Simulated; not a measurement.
## H on Mo(110): change of the work function

Wanted: Δφ(θ) for H/Mo(110), starting from the hollow site.

Calculated with an electronic-structure code; plane-wave DFT, PBE, built-in PAW.

Report form: the programs' logs are mostly left out.

### Step 1. The structure

The cell holds 4 atoms: 4 Mo. Cell: a = 2.728 Å, b = 2.728 Å, c = 24.682 Å, α = 90.0°, β = 90.0°, γ = 70.5°. Vacuum lies along c.

Structure file:

```cif
data_structure
_symmetry_space_group_name_H-M 'P 1'
_symmetry_Int_Tables_number 1
_cell_length_a 2.7280
_cell_length_b 2.7280
_cell_length_c 24.6822
_cell_angle_alpha 90.000
_cell_angle_beta 90.000
_cell_angle_gamma 70.529
_cell_volume 173.18
loop_
_atom_site_label
_atom_site_type_symbol
_atom_site_fract_x
_atom_site_fract_y
_atom_site_fract_z
_atom_site_occupancy
Mo1 Mo 0.00000 0.00000 0.36464 1
Mo2 Mo 0.50000 0.50000 0.45488 1
Mo3 Mo 0.00000 0.00000 0.54512 1
Mo4 Mo 0.50000 0.50000 0.63536 1
```

### Step 2. The clean slab

The bare slab comes first, as the zero from which every change is counted. The two lowest layers are held at bulk places and the upper ones relax. The dipole correction removes the false field that a one-sided slab makes across the periodic vacuum, so each face gets a flat vacuum level of its own.

The input, input.yaml:

```yaml
crystal:
  lattice:
    - [2.2273863607, -1.575, 0.0]
    - [2.2273863607, 1.575, 0.0]
    - [0.0, 0.0, 24.6821590822]
  atoms:
    - { symbol: Mo, position: [0.0, 0.0, 0.3646358477] }
    - { symbol: Mo, position: [0.5, 0.5, 0.4548786159] }
    - { symbol: Mo, position: [0.0, 0.0, 0.5451213841] }
    - { symbol: Mo, position: [0.5, 0.5, 0.6353641523] }
kpoints:
  mp_grid: { grid: [12, 12, 1] }
hamiltonian:
  xc: pbe
scf:
  occupations: { method: fermi_dirac, width: 0.1 }
  convergence: { dr2_threshold: 1.0e-08 }
efield:
  axis: 3
  dipole_correction: true
  ramp_position: 0.97
  ramp_width: 0.06
relax:
  f_tol: 0.02
  max_steps: 60
  constraints: [{ sites: [0, 1] }]
output:
  write_potential: true
  write_density: true
  volumetric_format: npy
```

The run is started by

```bash
dft run input.yaml --threads 4 --pin off --max-ram 6144MiB --backend cpu --events-out ev --progress --plain --runs-dir out
```

Wall time 20 s (4 threads of Arm Neoverse V2, shared host); peak memory 0.58 GiB.

The steps of the relaxation:

```
step  energy less that of the first step (eV)  largest force component (eV/Å)
   1                                   0.0000                          0.6071
   2                                   0.0156                          0.8030
   3                                  -0.0210                          0.1718
   4                                  -0.0224                          0.0062
```

Relaxation step 2 was tried and not accepted.

The run keeps the 4 symmetry operations that it works with, so distortions that break them were not tested.

The atoms that moved most (Å):

```
atom     dx     dy      dz  length
 Mo4  0.000  0.000  -0.059   0.059
 Mo3  0.000  0.000   0.022   0.022
```

The relaxed structure:

```xyz
4
Lattice="2.2274 -1.5750 0.0000 2.2274 1.5750 0.0000 0.0000 0.0000 24.6822" Properties=species:S:1:pos:R:3
Mo    0.0000    0.0000    9.0000
Mo    2.2274    0.0000   11.2274
Mo    0.0000    0.0000   13.4770
Mo    2.2274    0.0000   15.6232
```

Numbers from this step:

- energy at zero smearing: -19821.6053 eV
- work function, upper face: 4.598 eV
- work function, lower face: 4.696 eV
- dipole along the normal: 0.003789 e·Å
- step between the vacuum levels: -0.09771 eV

Running mean over 2.227 Å of the planar mean; the ramp of the sawtooth is left out. Electron's electrostatic potential energy less the Fermi level against z:

```
z (Å)  electron's electrostatic potential energy less the Fermi level (eV)
    4                                                                 4.69
    5                                                                 4.68
    6                                                                 4.55
    7                                                                 3.21
    8                                                                -5.98
    9                                                                -12.4
   10                                                                -12.7
   11                                                                -12.9
   12                                                                -12.7
   13                                                                -12.8
   14                                                                -13.4
   15                                                                -13.3
   16                                                                -11.5
   17                                                                -1.49
   18                                                                 3.99
   19                                                                 4.54
   20                                                                 4.59
   21                                                                 4.60
```

The relaxation took 4 steps and lowered the energy by 0.022 eV; the largest force on the free atoms ends at 0.0062 eV/Å.

The work function of the upper face is 4.60 eV.

### Step 3. Adsorbate added, k-mesh 6×6×1, coverage 0.25 ML

System of this step: Mo16H (H/Mo(110)). The cell holds 17 atoms: 16 Mo and 1 H. Its edges and angles: a = 5.456 Å, b = 5.456 Å, c = 25.779 Å, α = 90.0°, β = 90.0°, γ = 70.5°. Vacuum lies along c.

The clean slab as it ended is repeated in the plane and the adsorbate is set on one face; the cell's size fixes the coverage, and the k-mesh shrinks with it to keep the sampling density about even. Adsorbate and upper layers relax, since the dipole depends on the height.

The input, input.yaml:

```yaml
crystal:
  lattice:
    - [4.4547727214, -3.15, 0.0]
    - [4.4547727214, 3.15, 0.0]
    - [0.0, 0.0, 25.7793793855]
  atoms:
    - { symbol: Mo, position: [0.0, 0.0, 0.34911624] }
    - { symbol: Mo, position: [0.25, 0.25, 0.4355181012] }
    - { symbol: Mo, position: [0.0, 0.0, 0.5227824114] }
    - { symbol: Mo, position: [0.25, 0.25, 0.6060331248] }
    - { symbol: Mo, position: [0.0, 0.5, 0.34911624] }
    - { symbol: Mo, position: [0.25, 0.75, 0.4355181012] }
    - { symbol: Mo, position: [0.0, 0.5, 0.5227824114] }
    - { symbol: Mo, position: [0.25, 0.75, 0.6060331248] }
    - { symbol: Mo, position: [0.5, 0.0, 0.34911624] }
    - { symbol: Mo, position: [0.75, 0.25, 0.4355181012] }
    - { symbol: Mo, position: [0.5, 0.0, 0.5227824114] }
    - { symbol: Mo, position: [0.75, 0.25, 0.6060331248] }
    - { symbol: Mo, position: [0.5, 0.5, 0.34911624] }
    - { symbol: Mo, position: [0.75, 0.75, 0.4355181012] }
    - { symbol: Mo, position: [0.5, 0.5, 0.5227824114] }
    - { symbol: Mo, position: [0.75, 0.75, 0.6060331248] }
    - { symbol: H, position: [0.42, 0.42, 0.65088376] }
kpoints:
  mp_grid: { grid: [6, 6, 1] }
hamiltonian:
  xc: pbe
scf:
  occupations: { method: fermi_dirac, width: 0.1 }
  convergence: { dr2_threshold: 1.0e-08 }
efield:
  axis: 3
  dipole_correction: true
  ramp_position: 0.97
  ramp_width: 0.06
relax:
  f_tol: 0.02
  max_steps: 60
  constraints: [{ sites: [0, 1, 4, 5, 8, 9, 12, 13] }]
output:
  dos: { projected: true, e_range: [-8, 4] }
  write_potential: true
  write_density: true
  volumetric_format: npy
  elf: true
```

It took 2.7 min on 4 threads; peak memory 2.7 GiB.

Step by step:

```
step  energy less that of the first step (eV)  largest force component (eV/Å)
   1                                   0.0000                          0.3056
   2                                   0.0026                          0.3315
   3                                  -0.0256                          0.1019
   4                                  -0.0270                          0.0348
   5                                  -0.0271                          0.0159
```

Relaxation step 2 was tried and not accepted.

Forces are held to the 2 operations that the run works with; a distortion that breaks them can't arise in this run.

The atoms that moved most (Å):

```
atom      dx      dy      dz  length
 H17   0.069   0.000  -0.043   0.081
 Mo8   0.025   0.003   0.026   0.036
Mo12   0.025  -0.003   0.026   0.036
 Mo4  -0.024   0.000   0.022   0.033
Mo16   0.027   0.000  -0.011   0.029
 Mo3   0.009   0.000  -0.015   0.018
```

The relaxed structure:

```cif
data_structure
_symmetry_space_group_name_H-M 'P 1'
_symmetry_Int_Tables_number 1
_cell_length_a 5.4560
_cell_length_b 5.4560
_cell_length_c 25.7794
_cell_angle_alpha 90.000
_cell_angle_beta 90.000
_cell_angle_gamma 70.529
_cell_volume 723.50
loop_
_atom_site_label
_atom_site_type_symbol
_atom_site_fract_x
_atom_site_fract_y
_atom_site_fract_z
_atom_site_occupancy
Mo1 Mo 0.00000 0.00000 0.34912 1
Mo2 Mo 0.25000 0.25000 0.43552 1
Mo3 Mo 0.00106 0.00106 0.52221 1
Mo4 Mo 0.24730 0.24730 0.60689 1
Mo5 Mo 0.00000 0.50000 0.34912 1
Mo6 Mo 0.25000 0.75000 0.43552 1
Mo7 Mo 0.00049 0.49962 0.52289 1
Mo8 Mo 0.25230 0.75336 0.60703 1
Mo9 Mo 0.50000 0.00000 0.34912 1
Mo10 Mo 0.75000 0.25000 0.43552 1
Mo11 Mo 0.49962 0.00049 0.52289 1
Mo12 Mo 0.75336 0.25230 0.60703 1
Mo13 Mo 0.50000 0.50000 0.34912 1
Mo14 Mo 0.75000 0.75000 0.43552 1
Mo15 Mo 0.50008 0.50008 0.52285 1
Mo16 Mo 0.75305 0.75305 0.60560 1
H17 H 0.42775 0.42775 0.64923 1
```

Numbers from this step:

```yaml
energy_at_zero_smearing: -79303.0342 eV
work_function_upper_face: 4.595 eV
work_function_lower_face: 4.669 eV
dipole_along_the_normal: 0.01150 e·Å
step_between_the_vacuum_levels: -0.07413 eV
```

Running mean over 2.227 Å of the planar mean; the ramp of the sawtooth is left out. Table of electron's electrostatic potential energy less the Fermi level by z:

```
z (Å)  electron's electrostatic potential energy less the Fermi level (eV)
    4                                                                 4.67
    5                                                                 4.66
    6                                                                 4.53
    7                                                                 3.18
    8                                                                -5.99
    9                                                                -12.4
   10                                                                -12.7
   11                                                                -12.9
   12                                                                -12.7
   13                                                                -12.8
   14                                                                -13.3
   15                                                                -13.2
   16                                                                -11.9
   17                                                                -1.96
   18                                                                 3.88
   19                                                                 4.54
   20                                                                 4.59
   21                                                                 4.59
   22                                                                 4.60
```

The density of states has structure finer than the step of the table below, so its rows give means over 0.25 eV, whole bins alone (the curve runs from -8 to 1.41 eV). Peaks (eV: height): -3.130: 27.7, -2.950: 27.9, -2.740: 47.2, -2.440: 29.6, -2.230: 30.4, -1.590: 33.2, 1.020: 29.1.

Density of states against energy, zero at the Fermi level; means over each step:

energy (eV), density of states (states/eV a cell) and a bar:
```
    -7.25        0.0 
    -7.00        0.1 
    -6.75        1.0 #
    -6.50        1.1 #
    -6.25        2.0 ##
    -6.00        3.9 ####
    -5.75        3.2 ####
    -5.50        1.7 ##
    -5.25        3.0 ###
    -5.00        7.6 #########
    -4.75       14.8 #################
    -4.50       16.7 ###################
    -4.25       16.4 ###################
    -4.00       18.3 #####################
    -3.75       24.8 ############################
    -3.50       18.4 #####################
    -3.25       21.6 #########################
    -3.00       23.4 ###########################
    -2.75       26.3 ##############################
    -2.50       17.8 ####################
    -2.25       23.2 ##########################
    -2.00       18.6 #####################
    -1.75       23.9 ###########################
    -1.50       22.6 ##########################
    -1.25       19.2 ######################
    -1.00       14.5 ################
    -0.75       12.5 ##############
    -0.50       14.3 ################
    -0.25       12.2 ##############
     0.00       13.9 ################
     0.25       17.0 ###################
     0.50       20.5 #######################
     0.75       21.1 ########################
     1.00       25.3 #############################
     1.25       22.9 ##########################
```

Projected DOS per atom over height of the atomic layer and energy from the Fermi level. Layers: Mo4 Mo4 Mo4 Mo4 H from below.

Ten even steps from '0' (0.00 states/eV) to '9' (1.87 states/eV), each cell a mean:
```
78870
76670
74460
52250
62250
62260
94480
86680
76670
87660
59960
66660
67760
37830
26720
01100
00013
00014
00000
00000
00000
00000
```
Columns: height of the atomic layer (Å) from 9 to 16.7 (not evenly spaced); rows upwards: energy from the Fermi level (eV) from -7.96 to 1.34.

Valence density in the ca plane at fractional y = 0.000, with atoms of Mo within 0.2 Å of it. It is the smooth field of the valence electrons, not physical close to the nuclei.

Ten steps, logarithmic in the rise over the least value, from '0' (0.0 e/Å³) to '9' (6.5 e/Å³), each cell a mean:
```
58998533333358998643333211000000000000000000
46886433333346887433333211000000000000000000
34554333333334554333433211000000000000000000
23443333443333443333443211000000000000000000
34554333333334554333433211000000000000000000
46886433333346887533333210000000000000000000
58998533333358999643332210000000000000000000
59999643333358999643332210000000000000000000
47997533333347998533333210000000000000000000
35665433333335675433433211000000000000000000
23443333443333444333443211000000000000000000
23444333443333444333443211000000000000000000
35775433333335775433433211000000000000000000
48998533333347998543333211000000000000000000
59999643333358999643333211000000000000000000
```
Columns run along c (16.0 Å, from fractional 0.32 to 0.94 of the cell), rows up along a (5.5 Å). Atoms in or near the plane, at fractional coordinates: Mo at (0.35, 0.00), Mo at (0.52, 0.00), Mo at (0.35, 0.50), Mo at (0.52, 0.50).

Electrostatic potential energy in the ca plane at fractional y = 0.000, with atoms of Mo within 0.2 Å of it. With pseudopotentials it is smooth inside the atoms' cores, unlike the true potential.

Values in eV, 8 rows by 16 columns, each cell a mean:
```
-33 -43   2   4  -9 -53 -10   4   7   9   9   9   9   9   9   9
 -1  -3   4   2   3  -6   3   2   5   8   9   9   9   9   9   9
 -7 -11   4   2   1 -16   0   2   5   8   9   9   9   9   9   9
-40 -51   2   4 -12 -63 -15   4   7   9   9   9   9   9   9   9
-33 -43   2   4  -9 -54 -11   4   6   9   9   9   9   9   9   9
 -1  -3   4   2   3  -6   3   2   5   8   9   9   9   9   9   9
 -7 -11   4   2   1 -17   1   2   5   8   9   9   9   9   9   9
-40 -51   2   4 -13 -63 -14   5   7   9   9   9   9   9   9   9
```
Columns run along c (16.0 Å, from fractional 0.32 to 0.94 of the cell; values clipped at the 3rd and 97th percentile), rows up along a (5.5 Å). Atoms in or near the plane, at fractional coordinates: Mo at (0.35, 0.00), Mo at (0.52, 0.00), Mo at (0.35, 0.50), Mo at (0.52, 0.50).

ELF in the ca plane at fractional y = 0.000, with atoms of Mo within 0.2 Å of it. It is the smooth field of the valence electrons, not physical close to the nuclei.

Ten even steps from '0' (0.00) to '9' (0.74), each cell a mean:
```
59889445445438889535445665321000000000000000
26886354334425896345445554310000000000000000
33443454344543443354445554310000000000000000
54434554444554334554445554210000000000000000
33443454344543443354345554210000000000000000
26996355334435896344344554210000000000000000
59889445445438889535445554210000000000000000
59669545445449769635445554210000000000000000
38997345445437998435445554210000000000000000
24664354334533664344445554210000000000000000
44433554444554333554445554210000000000000000
44433454444554333564445554310000000000000000
24764354334533674355445554310000000000000000
38998345445437998445445554321000000000000000
69669545445449769645555665321000000000000000
```
Columns run along c (16.0 Å, from fractional 0.32 to 0.94 of the cell), rows up along a (5.5 Å). Atoms in or near the plane, at fractional coordinates: Mo at (0.35, 0.00), Mo at (0.52, 0.00), Mo at (0.35, 0.50), Mo at (0.52, 0.50).

The relaxation took 5 steps and lowered the energy by 0.027 eV; the largest force on the free atoms ends at 0.016 eV/Å.

By hand: a sheet of dipoles makes a step −p/(ε₀A) in the electron's potential. With e/ε₀ = 180.95 V·Å, p = 0.01150 e·Å and A = 28.07 Å², that is −180.95 × (0.01150) / 28.07 = -0.074 eV, and the two vacuum levels of the run differ by -0.074 eV.

The covered face has 4.60 eV, -0.00 eV against the clean one; the bare back face has moved by -0.03 eV, a measure of how thin the slab is.

(Part 1 of 2 ends here.)

[Logs are printed without paths, hosts, clocks, repeated set-up lines and the standing remarks that a program may print on its own settings, such as how far it seeks lower states.]

[Hosts, paths, dates, database ids (printed as entryN), source tags and the programs' standing remarks are cut or masked in the printed files.]

[Maps of the electrostatic potential energy from the program leave out the sawtooth potential of an applied field or a dipole correction, so their vacuum need not be flat; planar profiles and work functions include it.]

[The density of states shown here was stored with 400 of the rows of the run's finer table, so its peaks can read low, often by over a quarter, or be missed, and its means over a window can be off by a tenth or more.]
